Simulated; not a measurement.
# Calculated records

**Supercells of random rock-salt alloy of CaS and PbS (64 atoms): plane waves and support functions**

The cell holds 64 atoms: 20 Pb, 32 S and 12 Ca. Its edges and angles: a = 11.688 Å, b = 11.688 Å, c = 11.688 Å, α = 90.0°, β = 90.0°, γ = 90.0°. It derives from CaS and PbS. rock-salt CaS, 2 x 2 x 2 conventional cells, 20 of 32 Ca sites given to Pb at random (x = 0.625), lattice by Vegard's rule (a = 5.844 A); not relaxed, displaced by a Gaussian of 0.02 A.

```yaml
method: Kohn-Sham DFT, LDA, PAW (set soft_2), plane waves (and 1 further level or step)
program: unnamed code
settings_of_one_run: cutoff 420 eV, 3×3×3 k-mesh, Gaussian occupations, smearing width 0.05 eV, threads 5, outputs asked (dos, eigenvalues, forces, populations, stress), repeats 1×1×1, PAW set soft 2
cost: 6 runs, 2.5 min in all on 1 × NVIDIA H100 80GB HBM3 with 5 threads of AMD EPYC 7R13 (Zen 3), shared host (the runs of this entry)
notes: Each time is a single run, so ratios and crossover are rough. The bases also began from different starting densities. Between filled and empty levels lie 1.09 eV (on the run’s k-points); a semilocal functional narrows such gaps, while the missing spin–orbit coupling widens them for these heavy elements, so the errors pull opposite ways. The geometry was built by rule, was displaced at random and isn’t relaxed at this level: its force components are 0.24 eV/Å r.m.s. The host structure and its lattice constant were typed by rule, without a check against the phase diagram. No spin–orbit coupling is included, so levels derived from the heavy atoms are approximate.
free_energy_per_atom: -4394.0073 eV/atom
density: 5.877 g/cm³
pressure: -2.301 GPa
r_m_s_force_component: 0.2447 eV/Å
spacing_of_highest_filled_and_lowest_empty_level: 1.091 eV
wall_time_of_the_6_dft_runs: 2.5 min
```

Repeating the cell at Γ samples more k-points: in plane waves the energy difference from the dense mesh goes from 69.3 meV/atom at 64 atoms to 7.31 at 512, and the force difference from 73 to 8.0 meV/Å. With plane waves, the time grows as the 1.1 power of the atom count between the two largest sizes, 64 and 512 atoms. The smaller run is short enough for fixed overheads to flatten this slope.

[Logs are printed without paths, hosts, clocks, repeated set-up lines and the standing remarks that a program may print on its own settings, such as how far it seeks lower states.]

[Hosts, paths, dates, database ids (printed as entryN), source tags and the programs' standing remarks are cut or masked in the printed files.]
